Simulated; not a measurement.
## λ, α²F and ρ(T) of BaNiGe in the AlB2 type

Aim: how strongly do electrons couple to phonons in BaNiGe in the AlB2 type, and what resistivity does that give?

Main program and level: unnamed code; DFT PBE, scalar-relativistic, plane waves, PAW; PAW set soft_1.

The structure was built from a prototype and need not be the compound's stable phase.

## Step 1: The starting structure

Symmetry: P-6m2, No. 187, hexagonal system. The conventional cell has a = 4.739 Å, b = 4.739 Å, c = 4.976 Å, α = 90.00°, β = 90.00°, γ = 120.00°. Nearest to Ba lie 6 Ge at 3.70 Å and 6 Ni at 3.70 Å. Nearest to Ge lie 3 Ni at 2.74 Å and 6 Ba at 3.70 Å. Ni has 3 Ge at 2.74 Å and 6 Ba at 3.70 Å nearest. Farther neighbours are not listed.

## Step 2: Relaxing cell and atoms

The structure is brought to rest under this functional.

input.yaml reads:

```yaml
crystal:
  lattice:
    - [4.73864, 0.0, 0.0]
    - [-2.36932, 4.10378, 0.0]
    - [0.0, 0.0, 4.97557]
  atoms:
    - { symbol: Ba, position: [0.0, 0.0, 0.0] }
    - { symbol: Ge, position: [0.33333333, 0.66666667, 0.5] }
    - { symbol: Ni, position: [0.66666667, 0.33333333, 0.5] }
kpoints:
  mp_grid: { grid: [9, 9, 6] }
hamiltonian:
  xc: pbe
  pseudopotentials: { kind: paw, paw: { folder: soft_1 } }
scf:
  occupations: { method: gaussian, width: 0.1 }
output:
  forces: true
  stress: true
  eigenvalues: true
relax:
  adjacent_minimum: "off"
  f_tol: 0.005
  max_steps: 80
  cell: { stress_tol: 0.05 }
```

Started as:

```console
$ dft run input.yaml --threads 4 --pin off --max-ram 12288MiB --backend cpu --events-out ev --progress --plain --runs-dir out
```

Numbers of over 12 decimals in the logs are rounded to 6 here.

Output:

```text
Engine: dft, aarch64-unknown-linux-gnu
Pseudopotentials: kind: paw
Pseudopotential: Ba, paw, valence charge 10, recommended cutoff 420 eV (normal), soft_1/Ba.paw
Pseudopotential: Ge, paw, valence charge 14, recommended cutoff 420 eV (normal), soft_1/Ge.paw
Pseudopotential: Ni, paw, valence charge 18, recommended cutoff 420 eV (normal), soft_1/Ni.paw
Functional definition: PBE
  parameter kappa = 0.804
  parameter beta = 0.066725
  exchange = pbe_x(kappa = kappa, mu = beta*pi^2/3)
  correlation = pbe_c(beta = beta)
Crystal: 3 atoms, lattice volume = 96.757 Å³
Basis set: ecut = 420 eV, 1895 PW (Γ), exchange–correlation on 64×64×72 points (8 copies of the dense FFT grid, shifted against one another)
Bands: 26, of which v1, the nominal top of the filled ones, is band 21 counted from 1 (20 counted from 0)
Symmetry: 12 space group operations
Space group: P-6m2 (ITA 187), of the structure as read, at distance tolerance 4.6e-5 Å
k-points: 48 of 486 (time reversal used)
Non-local potential: Ba, projectors of the file, l = 0: 3, l = 1: 2, l = 2: 2, l = 3: 2
Non-local potential: Ge, projectors of the file, l = 0: 2, l = 1: 2, l = 2: 3, l = 3: 1
Non-local potential: Ni, projectors of the file, l = 0: 3, l = 1: 2, l = 2: 3, l = 3: 1
PAW form: soft (Blöchl's): semilocal exchange-correlation on the pseudo side does not see the compensation charge
PAW one-centre angular grid: Ba, 194 points (default); XC on 64 Gauss nodes
PAW one-centre angular grid: Ge, 590 points (default); XC on 64 Gauss nodes
PAW one-centre angular grid: Ni, 590 points (default); XC on 64 Gauss nodes
Initial density: superposition of atomic densities (chi_scale 0.1, normalization cell, long waves kept (reshape's long-wave potential 0.00 eV rms))
Initial wavefunctions: pseudopotential atomic-orbital guess
Functional: x = pbe(κ = 0.804, μ = 0.219515), c = pbe(β = 0.066725)
SCF iter   1: F=—  HF=-16085.475269 eV  |F-HF|=—  |Δ(HF+E_count)|=         —  Δρ=5.91e-2  dr2=4.19e0  ethr=3.10e-3  ⟨swp⟩=8.9  Hψ=6687  notcnv=0
preconditioner: auto → Kerker (q_TF=auto, 2.374 Å⁻¹)  [metal: Δε(μ)=0.023 eV  Ē_g=12.426 eV  σ=0.100 eV  W_gap=0.13  n_scr=20 (ndim 8)  ℏωp=21.4 eV  f_vac=0.000  D(μ)=2.60/eV (n_scr^D=20)]
SCF iter   2: F=—  HF=-16084.958849 eV  |F-HF|=—  |Δ(HF+E_count)|=   5.16e-1  Δρ=2.22e-2  dr2=9.17e-1  ethr=3.10e-3  ⟨swp⟩=2.9  Hψ=2717  notcnv=0  defer=21
SCF iter   3: F=—  HF=-16084.746746 eV  |F-HF|=—  |Δ(HF+E_count)|=   2.12e-1  Δρ=8.33e-3  dr2=1.15e-1  ethr=2.18e-3  ⟨swp⟩=3.0  Hψ=1908  notcnv=0  defer=21
SCF iter   4: F=—  HF=-16084.721806 eV  |F-HF|=—  |Δ(HF+E_count)|=   2.49e-2  Δρ=4.38e-3  dr2=2.75e-2  ethr=2.74e-4  ⟨swp⟩=2.8  Hψ=2680  notcnv=0  defer=20
SCF iter   5: F=—  HF=-16084.720564 eV  |F-HF|=—  |Δ(HF+E_count)|=   1.24e-3  Δρ=1.66e-3  dr2=4.05e-3  ethr=6.54e-5  ⟨swp⟩=2.0  Hψ=1692  notcnv=0  defer=20
SCF iter   6: F=—  HF=-16084.720245 eV  |F-HF|=—  |Δ(HF+E_count)|=   3.20e-4  Δρ=1.84e-3  dr2=3.41e-3  ethr=9.64e-6  ⟨swp⟩=2.0  Hψ=1991  notcnv=0  defer=20
SCF iter   7: F=—  HF=-16084.720257 eV  |F-HF|=—  |Δ(HF+E_count)|=   1.20e-5  Δρ=1.06e-3  dr2=1.15e-3  ethr=8.13e-6  ⟨swp⟩=1.2  Hψ=1239  notcnv=0  defer=20
SCF iter   8: F=—  HF=-16084.720230 eV  |F-HF|=—  |Δ(HF+E_count)|=   2.63e-5  Δρ=5.31e-4  dr2=3.75e-4  ethr=2.73e-6  ⟨swp⟩=1.0  Hψ=1228  notcnv=0  defer=20
SCF iter   9: F=—  HF=-16084.720206 eV  |F-HF|=—  |Δ(HF+E_count)|=   2.40e-5  Δρ=1.42e-4  dr2=2.89e-5  ethr=8.93e-7  ⟨swp⟩=1.1  Hψ=1232  notcnv=0  defer=20
SCF iter  10: F=—  HF=-16084.720223 eV  |F-HF|=—  |Δ(HF+E_count)|=   1.72e-5  Δρ=3.36e-5  dr2=1.63e-6  ethr=6.88e-8  ⟨swp⟩=2.0  Hψ=1489  notcnv=0  defer=20
SCF iter  11: F=-16084.720223 eV  HF=-16084.720223 eV  |F-HF|=1.30e-8  |Δ(HF+E_count)|=   2.49e-8  Δρ=7.04e-6  dr2=7.07e-8  ethr=2.38e-10  ⟨swp⟩=6.6  Hψ=6382  notcnv=0
SCF 1 converged in 11 iterations: F = -16084.720223 eV  dr2 = 7.07e-8
  greatest PAW one-centre occupation: 1.001 electrons in one spin orbital (limit 2), on the Ni atom at site 2 (counted from 0), in its partial waves of l = 1
relax step   1: F+E_penalty+E_count = -16084.72022339 eV  Δ(F+E_penalty+E_count) = +0.000e0 eV  max|allowed force component| = 4.472e-17 eV/Å  Δτ_max = 0.0000 Å  P = -7.867 GPa  Ω = 96.757 Å³  (11 SCF iters, dr2 threshold 1.00e-7 eV, accepted)
Crystal: 3 atoms, lattice volume = 85.650 Å³
Basis set: ecut = 420 eV, 1667 PW (Γ), exchange–correlation on 64×64×72 points (8 copies of the dense FFT grid, shifted against one another)
Initial density: handed on by an earlier stage of this run
Initial wavefunctions: those handed on with the density
iter 1 solved again at ethr=3.89e-4 eV; its pass at ethr=3.10e-3 eV (dr2=1.63e-1 eV) is discarded
SCF iter   1: F=—  HF=-16085.260927 eV  |F-HF|=—  |Δ(HF+E_count)|=         —  Δρ=1.56e-2  dr2=1.64e-1  ethr=3.89e-4  ⟨swp⟩=1.0  Hψ=8322  notcnv=0
preconditioner: auto → Kerker (q_TF=auto, 2.423 Å⁻¹)  [metal: Δε(μ)=0.026 eV  Ē_g=7.685 eV  σ=0.100 eV  W_gap=0.15  n_scr=20 (ndim 8)  ℏωp=18.8 eV  f_vac=0.000  D(μ)=4.00/eV (n_scr^D=28)]
SCF iter   2: F=—  HF=-16085.249139 eV  |F-HF|=—  |Δ(HF+E_count)|=   1.18e-2  Δρ=5.13e-3  dr2=2.24e-2  ethr=3.89e-4  ⟨swp⟩=1.9  Hψ=1358  notcnv=0
SCF iter   3: F=—  HF=-16085.247254 eV  |F-HF|=—  |Δ(HF+E_count)|=   1.89e-3  Δρ=1.05e-3  dr2=1.64e-3  ethr=5.33e-5  ⟨swp⟩=1.1  Hψ=1253  notcnv=0
SCF iter   4: F=—  HF=-16085.247253 eV  |F-HF|=—  |Δ(HF+E_count)|=   8.29e-7  Δρ=5.65e-4  dr2=3.06e-4  ethr=3.90e-6  ⟨swp⟩=2.0  Hψ=2003  notcnv=0
SCF iter   5: F=—  HF=-16085.247266 eV  |F-HF|=—  |Δ(HF+E_count)|=   1.30e-5  Δρ=3.70e-4  dr2=1.29e-4  ethr=7.29e-7  ⟨swp⟩=2.3  Hψ=1933  notcnv=0
SCF iter   6: F=—  HF=-16085.247253 eV  |F-HF|=—  |Δ(HF+E_count)|=   1.30e-5  Δρ=8.91e-5  dr2=9.00e-6  ethr=3.06e-7  ⟨swp⟩=2.7  Hψ=2074  notcnv=0
SCF iter   7: F=—  HF=-16085.247256 eV  |F-HF|=—  |Δ(HF+E_count)|=   3.63e-6  Δρ=3.54e-5  dr2=2.11e-6  ethr=2.14e-8  ⟨swp⟩=2.0  Hψ=1911  notcnv=0
SCF iter   8: F=—  HF=-16085.247256 eV  |F-HF|=—  |Δ(HF+E_count)|=   3.33e-7  Δρ=1.34e-5  dr2=3.00e-7  ethr=5.03e-9  ⟨swp⟩=2.0  Hψ=1957  notcnv=0
SCF iter   9: F=-16085.247256 eV  HF=-16085.247256 eV  |F-HF|=8.10e-9  |Δ(HF+E_count)|=   2.78e-8  Δρ=4.90e-6  dr2=1.66e-8  ethr=7.14e-10  ⟨swp⟩=5.2  Hψ=4975  notcnv=0
SCF 2 converged in 9 iterations: F = -16085.247256 eV  dr2 = 1.66e-8
relax step   2: F+E_penalty+E_count = -16085.24725598 eV  Δ(F+E_penalty+E_count) = -5.270e-1 eV  max|allowed force component| = 4.472e-17 eV/Å  Δτ_max = 0.0000 Å  P = -5.527 GPa  Ω = 85.650 Å³  energy of the carried Pulay correction = +1.429e-3 eV  (9 SCF iters, dr2 threshold 3.00e-7 eV, accepted)
[...]
preconditioner: auto → Kerker (q_TF=auto, 2.470 Å⁻¹)  [metal: Δε(μ)=0.010 eV  Ē_g=13.723 eV  σ=0.100 eV  W_gap=0.06  n_scr=20 (ndim 8)  ℏωp=24.1 eV  f_vac=0.000  D(μ)=3.95/eV (n_scr^D=28)]
SCF iter   2: F=—  HF=-16085.518264 eV  |F-HF|=—  |Δ(HF+E_count)|=   1.27e-2  Δρ=5.44e-3  dr2=2.22e-2  ethr=4.00e-4  ⟨swp⟩=2.0  Hψ=1434  notcnv=0
SCF iter   3: F=—  HF=-16085.516482 eV  |F-HF|=—  |Δ(HF+E_count)|=   1.78e-3  Δρ=1.08e-3  dr2=1.37e-3  ethr=5.29e-5  ⟨swp⟩=1.3  Hψ=1471  notcnv=0
SCF iter   4: F=—  HF=-16085.516562 eV  |F-HF|=—  |Δ(HF+E_count)|=   8.01e-5  Δρ=6.21e-4  dr2=2.89e-4  ethr=3.27e-6  ⟨swp⟩=2.0  Hψ=2206  notcnv=0
SCF iter   5: F=—  HF=-16085.516577 eV  |F-HF|=—  |Δ(HF+E_count)|=   1.58e-5  Δρ=3.41e-4  dr2=9.63e-5  ethr=6.89e-7  ⟨swp⟩=2.0  Hψ=1691  notcnv=0
SCF iter   6: F=—  HF=-16085.516571 eV  |F-HF|=—  |Δ(HF+E_count)|=   6.31e-6  Δρ=9.62e-5  dr2=8.15e-6  ethr=2.29e-7  ⟨swp⟩=2.2  Hψ=1951  notcnv=0
SCF iter   7: F=—  HF=-16085.516575 eV  |F-HF|=—  |Δ(HF+E_count)|=   3.54e-6  Δρ=3.90e-5  dr2=1.33e-6  ethr=1.94e-8  ⟨swp⟩=2.6  Hψ=2019  notcnv=0
SCF iter   8: F=-16085.516575 eV  HF=-16085.516575 eV  |F-HF|=1.23e-7  |Δ(HF+E_count)|=   3.10e-8  Δρ=1.73e-5  dr2=2.45e-7  ethr=7.14e-10  ⟨swp⟩=7.6  Hψ=7197  notcnv=0
SCF 3 converged in 8 iterations: F = -16085.516575 eV  dr2 = 2.45e-7
relax step   3: F+E_penalty+E_count = -16085.51657451 eV  Δ(F+E_penalty+E_count) = -2.693e-1 eV  max|allowed force component| = 4.318e-17 eV/Å  Δτ_max = 0.0000 Å  P = -1.094 GPa  Ω = 76.265 Å³  energy of the carried Pulay correction = +2.786e-3 eV  (8 SCF iters, dr2 threshold 3.00e-7 eV, accepted)
[...]
relax step   4: F+E_penalty+E_count = -16085.54575060 eV  Δ(F+E_penalty+E_count) = -2.918e-2 eV  max|allowed force component| = 6.399e-17 eV/Å  Δτ_max = 0.0000 Å  P = +1.212 GPa  Ω = 73.555 Å³  energy of the carried Pulay correction = +3.226e-3 eV  (8 SCF iters, dr2 threshold 3.00e-7 eV, accepted)
[...]
relax step   5: F+E_penalty+E_count = -16085.55162830 eV  Δ(F+E_penalty+E_count) = -5.878e-3 eV  max|allowed force component| = 9.175e-17 eV/Å  Δτ_max = 0.0000 Å  P = -0.032 GPa  Ω = 75.092 Å³  energy of the carried Pulay correction = +2.986e-3 eV  (8 SCF iters, dr2 threshold 3.00e-7 eV, accepted)
[...]
relax step   6: F+E_penalty+E_count = -16085.55178664 eV  Δ(F+E_penalty+E_count) = -1.583e-4 eV  max|allowed force component| = 9.560e-17 eV/Å  Δτ_max = 0.0000 Å  P = -0.003 GPa  Ω = 75.088 Å³  energy of the carried Pulay correction = +2.988e-3 eV  (6 SCF iters, dr2 threshold 4.55e-8 eV, accepted)
Basis set: ecut = 420 eV, 1451 PW (Γ), exchange–correlation on 60×60×72 points (8 copies of the dense FFT grid, shifted against one another)
Initial wavefunctions: pseudopotential atomic-orbital guess (no wavefunctions were taken with the density)
iter 1 solved again at ethr=3.23e-6 eV; its pass at ethr=3.10e-3 eV (dr2=1.36e-3 eV) is discarded
SCF iter   1: F=—  HF=-16085.548557 eV  |F-HF|=—  |Δ(HF+E_count)|=         —  Δρ=3.47e-4  dr2=2.82e-5  ethr=3.23e-6  ⟨swp⟩=2.0  Hψ=8753  notcnv=0
preconditioner: auto → Kerker (q_TF=auto, 2.476 Å⁻¹)  [metal: Δε(μ)=0.035 eV  Ē_g=13.853 eV  σ=0.100 eV  W_gap=0.19  n_scr=20 (ndim 8)  ℏωp=24.2 eV  f_vac=0.000  D(μ)=3.46/eV (n_scr^D=22)]
SCF iter   2: F=—  HF=-16085.548588 eV  |F-HF|=—  |Δ(HF+E_count)|=   3.12e-5  Δρ=3.20e-4  dr2=3.89e-5  ethr=6.71e-8  ⟨swp⟩=2.0  Hψ=2251  notcnv=0
SCF iter   3: F=—  HF=-16085.548585 eV  |F-HF|=—  |Δ(HF+E_count)|=   2.86e-6  Δρ=8.72e-5  dr2=2.96e-6  ethr=6.71e-8  ⟨swp⟩=2.9  Hψ=2255  notcnv=0
SCF iter   4: F=—  HF=-16085.548589 eV  |F-HF|=—  |Δ(HF+E_count)|=   4.36e-6  Δρ=2.04e-5  dr2=1.79e-7  ethr=7.04e-9  ⟨swp⟩=2.0  Hψ=2010  notcnv=0
SCF iter   5: F=—  HF=-16085.548590 eV  |F-HF|=—  |Δ(HF+E_count)|=   1.34e-7  Δρ=1.03e-5  dr2=6.54e-8  ethr=4.26e-10  ⟨swp⟩=2.0  Hψ=2251  notcnv=0
SCF iter   6: F=—  HF=-16085.548590 eV  |F-HF|=—  |Δ(HF+E_count)|=   1.45e-8  Δρ=5.10e-6  dr2=1.96e-8  ethr=1.56e-10  ⟨swp⟩=2.1  Hψ=2045  notcnv=0
SCF iter   7: F=—  HF=-16085.548590 eV  |F-HF|=—  |Δ(HF+E_count)|=   1.30e-9  Δρ=3.46e-7  dr2=1.53e-10  ethr=4.66e-11  ⟨swp⟩=1.9  Hψ=1436  notcnv=0
SCF iter   8: F=—  HF=-16085.548590 eV  |F-HF|=—  |Δ(HF+E_count)|=  3.82e-11  Δρ=1.33e-7  dr2=3.60e-11  ethr=1.00e-12  ⟨swp⟩=6.0  Hψ=5682  notcnv=0
SCF iter   9: F=-16085.548590 eV  HF=-16085.548590 eV  |F-HF|=1.82e-12  |Δ(HF+E_count)|=  1.82e-12  Δρ=5.33e-8  dr2=3.98e-12  ethr=1.00e-12  ⟨swp⟩=5.0  Hψ=5075  notcnv=0
SCF 7 converged in 9 iterations: F = -16085.548590 eV  dr2 = 3.98e-12
relax step   7: F+E_penalty+E_count = -16085.54858953 eV  Δ(F+E_penalty+E_count) = +3.197e-3 eV  max|allowed force component| = 4.626e-17 eV/Å  Δτ_max = 0.0000 Å  P = -0.009 GPa  Ω = 75.088 Å³  stress off target by 1.24e-2 GPa  SCF on the basis re-selected at this cell (its energy is not comparable with the rows above)  (9 SCF iters)
basis re-selected at this cell: Δ(F+E_penalty+E_count) = +3.197e-3 eV, ΔP = -0.006 GPa vs the last step (what re-selecting the basis moved, of the pressure what is left beyond the Pulay correction that the steps carried, after the strain that the cell walked since its last selection, with what the two solves' SCF thresholds leave and, on support functions, any second-order correction that the steps lacked; it is no measure of the basis error at this ecutwfc). The dense FFT grid was sized anew with the basis: this SCF ran on 30×30×36 points, the steps before it on 32×32×36, so part of this shift can come from that change (see relax.cell in the input reference). [rest of the remark cut]
SCF converged after 9 iterations
Free energy (F): -16085.548590 eV
Harris-Foulkes:  -16085.548590 eV  (|F-HF|=1.82e-12)
Internal energy: -16085.531277 eV  (E = F + TS)
E sigma→0 (E₀):  -16085.539933 eV
Entropy (-TS):   -0.017312 eV (-5.771 meV/atom)
Fermi energy:    10.024678 eV
--- Per-component energies (eV) ---
  E_band       = -572.521458
  E_kinetic    = 592.921234
  E_local      = -7312.802719  (includes V_loc(G=0)·N_el)
  E_nonlocal   = 194.356152
  E_hartree    = 3613.980049
  E_xc         = -381.879880
  E_vxc        = -337.719389  (∫ρ·V_xc dr)
  E_paw        = -8867.919467  (= ΣΔE_a)
  E_vpaw       = -937.237840  (= ΣTr[D̂ρ^β])
  E_aug_tail   = 0.000914  (compensation charges beyond the density's cutoff)
  E_ewald      = -3924.187561
  E_smearing   = -0.017312  (= −TS)
  E_closure    = -0.000000  (closes the sum)
  Σ components = -16085.548590   (vs F -16085.548590, Δ=0.00e0)
--- Forces (eV/Å), atoms counted from 1 ---
  atom   1  Ba     0.00000000     0.00000000     0.00000000
  atom   2  Ge     0.00000000    -0.00000000     0.00000000
  atom   3  Ni    -0.00000000    -0.00000000     0.00000000
  max |Σ_I F_I| component: 8.33e-17 eV/Å
--- Stress (GPa, compression-positive) ---
       -0.012439       0.000000       0.000000
        0.000000      -0.012439       0.000000
        0.000000       0.000000      -0.002838
  P = ⅓ Tr σ = -0.0092 GPa (-0.092 kbar)
--- Band table (eV; the first three rows and the last of 48) ---
  k-point 0: bands = [... 17 lower, 8.7178, 8.7178, 9.6946, 10.8468, 11.4334, 11.4334, 12.8733, 14.8128, ... 1 higher]
  k-point 1: bands = [... 17 lower, 8.7106, 8.7106, 9.1790, 11.4054, 11.5783, 11.5783, 13.1157, 14.0354, ... 1 higher]
  k-point 2: bands = [... 17 lower, 8.6912, 8.6912, 8.8812, 11.9959, 11.9959, 12.1887, 13.4076, 13.4076, ... 1 higher]
  k-point 47: bands = [... 17 lower, 8.5816, 8.7414, 8.7768, 8.8992, 10.1765, 11.2626, 14.7816, 14.9166, ... 1 higher]
--- Relaxed structure (6 steps of the walk, 6 accepted, 1 SCFs on fresh bases) ---
  F+E_penalty+E_count = -16085.54858953 eV   max|allowed force component| = 4.626e-17 eV/Å   (the final SCF, on the basis selected at the relaxed cell)
  cell:  # Å, volume = 75.0881 Å³
    - [4.166154, 0, 0.0]
    - [-2.083077, 3.607996, 0.0]
    - [0.0, 0.0, 4.995394]
  atoms:
    - { symbol: Ba, position: [0, 0, 0.0] }
    - { symbol: Ge, position: [0.333333, 0.666667, 0.500000] }
    - { symbol: Ni, position: [0.666667, 0.333333, 0.500000] }
```

Wall time 30 s (4 threads of Arm Neoverse V1, shared host); peak memory 0.49 GiB.

This run has no spin polarisation, although Ni can carry a moment.

The steps of the relaxation:

```
step  energy less that of the first step (eV)  largest force component (eV/Å)  pressure (GPa)  volume (Å³)
   1                                   0.0000                          0.0000           -7.87        96.76
   2                                  -0.5270                          0.0000           -5.53        85.65
   3                                  -0.7964                          0.0000           -1.09        76.27
   4                                  -0.8255                          0.0000            1.21        73.56
   5                                  -0.8314                          0.0000           -0.03        75.09
   6                                  -0.8316                          0.0000            0.00        75.09
  7*                                  -0.8284                          0.0000           -0.01        75.09
```

Relaxation steps marked * repeat the geometry before them on a plane-wave basis chosen anew for their cell, so energy and pressure can jump there.

The run keeps the 12 symmetry operations that it works with, so distortions that break them were not tested.

```
     cell as run  before  after   change
           a (Å)   4.739  4.166  -12.1 %
           b (Å)   4.739  4.166  -12.1 %
           c (Å)   4.976  4.995   +0.4 %
volume (Å³/atom)   32.25  25.03  -22.4 %
```

Final coordinates:

```
Ba Ge Ni
1.0
     4.16615    0.00000    0.00000
    -2.08308    3.60800    0.00000
     0.00000    0.00000    4.99539
Ba Ge Ni
1 1 1
Direct
  0.00000 0.00000 0.00000
  0.33333 0.66667 0.50000
  0.66667 0.33333 0.50000
```

Numbers from this step:

- pressure: -0.009238 GPa
- volume per atom: 25.03 Å³/atom
- metallic on mesh: yes
- gap on the k-mesh: 0 eV

The largest force is now zero by symmetry and the largest stress component 0.012 GPa.

## Step 3: Relaxation

The relaxation is repeated from the new cell as a check.

input.yaml, the sections that differ from step 2:

```yaml
crystal:
  lattice:
    - [4.1661544118, 0.0, 0.0]
    - [-2.0830772059, 3.6079955567, 0.0]
    - [0.0, 0.0, 4.9953937464]
  atoms:
    - { symbol: Ba, position: [0.0, 0.0, 0.0] }
    - { symbol: Ge, position: [0.3333333333, 0.6666666667, 0.5] }
    - { symbol: Ni, position: [0.6666666667, 0.3333333333, 0.5] }
# kpoints, hamiltonian, scf, output, relax: as in step 2
```

Output:

```text
[the first part of the log is left out]
  E_vxc        = -337.719382  (∫ρ·V_xc dr)
  E_paw        = -8867.919544  (= ΣΔE_a)
  E_vpaw       = -937.237873  (= ΣTr[D̂ρ^β])
  E_aug_tail   = 0.000914  (compensation charges beyond the density's cutoff)
  E_ewald      = -3924.187561
  E_smearing   = -0.017312  (= −TS)
  E_closure    = 0.000000  (closes the sum)
  Σ components = -16085.548590   (vs F -16085.548590, Δ=0.00e0)
[...]
--- Stress (GPa, compression-positive) ---
       -0.012430       0.000000       0.000000
        0.000000      -0.012430       0.000000
        0.000000       0.000000      -0.002838
  P = ⅓ Tr σ = -0.0092 GPa (-0.092 kbar)
--- Band table (eV; the first three rows and the last of 48) ---
[...]
--- Relaxed structure (1 steps of the walk, 1 accepted, 1 SCFs on fresh bases) ---
[...]
cell:  # Å, volume = 75.0881 Å³
    - [4.166154, 0.0, 0.0]
    - [-2.083077, 3.607996, 0.0]
    - [0.0, 0.0, 4.9953937464]
  atoms:
    - { symbol: Ba, position: [0.0, 0.0, 0.0] }
    - { symbol: Ge, position: [0.333333, 0.666667, 0.5] }
    - { symbol: Ni, position: [0.666667, 0.333333, 0.5] }
```

Wall time 7.5 s (4 threads); peak memory 0.43 GiB.

Little changed from the start: no atom moved by 0.005 Å and no cell edge by 0.1 %.

Numbers from this step:

```yaml
pressure: -0.009232 GPa
```

The largest force is now zero by symmetry and the largest stress component 0.012 GPa.

## Step 4: Tight relaxation

No force is left; the cell is relaxed once more with another smearing and tight thresholds.

Changes to input.yaml since step 3:

```diff
@@ -15,3 +15,3 @@
 scf:
-  occupations: { method: gaussian, width: 0.1 }
+  occupations: { method: methfessel_paxton, width: 0.2 }
 output:
@@ -22,4 +22,4 @@
   adjacent_minimum: "off"
-  f_tol: 0.005
-  max_steps: 80
-  cell: { stress_tol: 0.05 }
+  f_tol: 0.001
+  max_steps: 60
+  cell: { stress_tol: 0.01 }
```

Output:

```text
[the first part of the log is left out]
  E_vxc        = -337.729387  (∫ρ·V_xc dr)
  E_paw        = -8867.920019  (= ΣΔE_a)
  E_vpaw       = -937.238547  (= ΣTr[D̂ρ^β])
  E_aug_tail   = 0.000922  (compensation charges beyond the density's cutoff)
  E_ewald      = -3923.786641
  E_smearing   = -0.003007  (= −TS)
  E_closure    = -0.000000  (closes the sum)
  Σ components = -16085.541019   (vs F -16085.541019, Δ=0.00e0)
[...]
--- Stress (GPa, compression-positive) ---
        0.000788       0.000000       0.000000
        0.000000       0.000788       0.000000
        0.000000       0.000000       0.000579
  P = ⅓ Tr σ = 0.0007 GPa (0.007 kbar)
--- Band table (eV; the first three rows and the last of 48) ---
[...]
--- Relaxed structure (3 steps of the walk, 3 accepted, 1 SCFs on fresh bases) ---
[...]
cell:  # Å, volume = 75.0678 Å³
    - [4.164777, 0, 0.0]
    - [-2.082388, 3.606803, 0.0]
    - [0.0, 0.0, 4.997351]
  atoms:
    - { symbol: Ba, position: [0, 0, 0.0] }
    - { symbol: Ge, position: [0.333333, 0.666667, 0.5] }
    - { symbol: Ni, position: [0.666667, 0.333333, 0.5] }
```

Elapsed: 12 s, on 4 threads; peak memory 0.44 GiB.

Little changed from the start: no atom moved by 0.005 Å and no cell edge by 0.1 %.

This step gave:

| Property | Result |
| --- | --- |
| pressure | 7.18e-4 GPa |
| volume per atom | 25.02 Å³/atom |

The largest force is now zero by symmetry and the largest stress component 7.9e-4 GPa, small enough for phonons.

[end of part 1 of 4]

[Logs are printed without paths, hosts, clocks, repeated set-up lines and the standing remarks that a program may print on its own settings, such as how far it seeks lower states.]

[Hosts, paths, dates, database ids (printed as entryN), source tags and the programs' standing remarks are cut or masked in the printed files.]
